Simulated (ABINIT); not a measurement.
Entries from a set of simulations; values are calculated unless marked as measured.

```xyz
5
Lattice="4.586 0.000 0.000 0.000 4.586 0.000 0.000 0.000 4.586" Properties=species:S:1:pos:R:3 pbc="T T T" subject="SiPbS3 (Pm-3m): zone-centre phonons" method="DFT PBEsol, scalar-relativistic, plane waves, PseudoDojo norm-conserving pseudopotentials" program="ABINIT 10.8.3" settings_of_one_run="cutoff 32 Ha, 6×6×6 k-mesh, ecutsm 3 Ha, nonlocal form spherical harmonics, Gaussian occupations, smearing width 0.01 Ha, q point (0, 0, 0), tolvrs 1.00e-10" notes="The structure was built from a prototype and need not be the compound’s stable phase. Spin-orbit coupling is left out, which can matter for the heavy elements here. In a metal the frequencies hang on the k mesh and the smearing, most of all near Kohn anomalies." space_group_after_relaxation="Pm-3m" volume_per_atom="19.3 Å³" highest_optical_zone_centre_mode_no_lo_to_term="303.9 cm⁻¹" lowest_optical_zone_centre_mode="-146.7 cm⁻¹" imaginary_optical_modes_at_the_zone_centre_no_q_mesh_in_this_session="yes"
Pb    0.000    0.000    0.000
Si    2.293    2.293    2.293
S     2.293    2.293    0.000
S     2.293    0.000    2.293
S     0.000    2.293    2.293
```

Wall times in the study that this comes from, which may hold more runs than are used here (ABINIT, PBEsol, SiPbS3, 5 atoms), on shared hosts:

| run | k-mesh | cutoff | hardware | runs | wall time |
| --- | --- | --- | --- | --- | --- |
| single point | 4×4×4 | 32 Ha | 4 MPI ranks of Arm Neoverse V1 | 1 | 17 s |
| relax cell and atoms | 4×4×4 | 25.6 Ha | 4 MPI ranks of Arm Neoverse V1 | 2 | 21 to 83 s each |
| relax cell and atoms | 6×6×6 | 32 Ha | 4 MPI ranks of Arm Neoverse V1 | 1 | 2.3 min |
| single point | 6×6×6 | 32 Ha | 4 MPI ranks of Arm Neoverse V1 | 1 | 39 s |
| zone-centre linear response | 6×6×6 | 32 Ha | 4 MPI ranks of Arm Neoverse V1 | 1 | 4.8 min |
| zone-centre analysis | 6×6×6 | 32 Ha | 1 thread of Arm Neoverse V1 | 2 | 0.5 to 0.51 s each |

Each time is that of one step. Some steps read the files of earlier runs, which need not all be listed here.

[Host names and launcher messages were left out of these logs when they were recorded.]

[Logs are printed without paths, hosts, clocks, repeated set-up lines and the standing remarks that a program may print on its own settings, such as how far it seeks lower states.]

[Hosts, paths, dates, database ids (printed as entryN), source tags and the programs' standing remarks are cut or masked in the printed files.]
